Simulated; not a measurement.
# SnTeS monolayer, Janus: energy less the reference against strain, fitted and tested on a withheld row

System: SnTeS monolayer, Janus, 1 Sn, 1 S and 1 Te in the cell. From the study “SnTeS monolayer, Janus: modes against uniaxial strain along a, the zigzag direction, with the width clamped”.

Method: DFT PBE, scalar-relativistic, plane waves, PAW; PAW set soft_1. Settings shared by all rows: cutoff 420 eV. The width is clamped, so the contraction across the strain that a free sheet shows is left out. Spin-orbit coupling is left out, which can matter for the heavy elements here. The starting cell was built on a prototype and not taken from a measurement. Only the zone centre was solved, so an instability at another wavevector cannot show here.

Energies are extrapolated to zero smearing, and E0 is that at rest; the cell is clamped and the atoms are relaxed; all runs use 12×12×1 k points and Methfessel-Paxton smearing of 0.2 eV.

Results; the value marked ? is withheld:

| strain (%) | energy less the reference (meV/atom) |
| --- | --- |
| -3 | 4.76 |
| -2 | 2.10 |
| -1 | 0.52 |
| 0 | 0.00 |
| 1 | 0.50 |
| 2 | 1.95 |
| 3 | ? |
| 4 | 7.48 |
| 5 | 11.55 |

Q: Fit the rows given and predict the energy less the reference at strain = 3 %.

**Law.** Counted from rest, the energy starts with the square of the strain, and a cubic term holds the first anharmonic part. In symbols, E = c2 x² + c3 x³, x in %, with energy less the reference in meV/atom.

**Fit.** Least squares on 7 rows gives c2 = 0.50357 and c3 = -0.0084648.

```
strain (%)  computed     fit  computed − fit
        -3      4.76   4.761          -0.001
        -2      2.10   2.082           0.018
        -1      0.52   0.512           0.008
         1      0.50   0.495           0.005
         2      1.95   1.947           0.003
         4      7.48   7.515          -0.035
         5     11.55  11.531           0.019
```

The cubic term is negative, so stretching costs less than compression of the same size.

**Prediction.** At strain = 3 % the law predicts 4.304 meV/atom. The computed value is 4.28 meV/atom, 0.024 below the prediction. The row lies between fitted rows, so this is an interpolation. The miss is 1.4 times the rms residual of the fit, 0.017.

Measured cost of this study's runs, whether or not they are used above (PBE, SnTeS, 3 atoms, cutoff 420 eV), all on 8 threads of Arm Neoverse N1, shared host:

| run | k-mesh | runs | wall time |
| --- | --- | --- | --- |
| cell relaxation | 6×6×1 | 1 | 14 s |
| cell relaxation | 12×12×1 | 2 | 24 to 27 s each |
| DFPT phonons | 12×12×1 | 9 | 89 s to 2.2 min each |
| relaxation of atoms | 12×12×1 | 8 | 47 to 60 s each |

[Logs are printed without paths, hosts, clocks, repeated set-up lines and the standing remarks that a program may print on its own settings, such as how far it seeks lower states.]

[Hosts, paths, dates, database ids (printed as entryN), source tags and the programs' standing remarks are cut or masked in the printed files.]
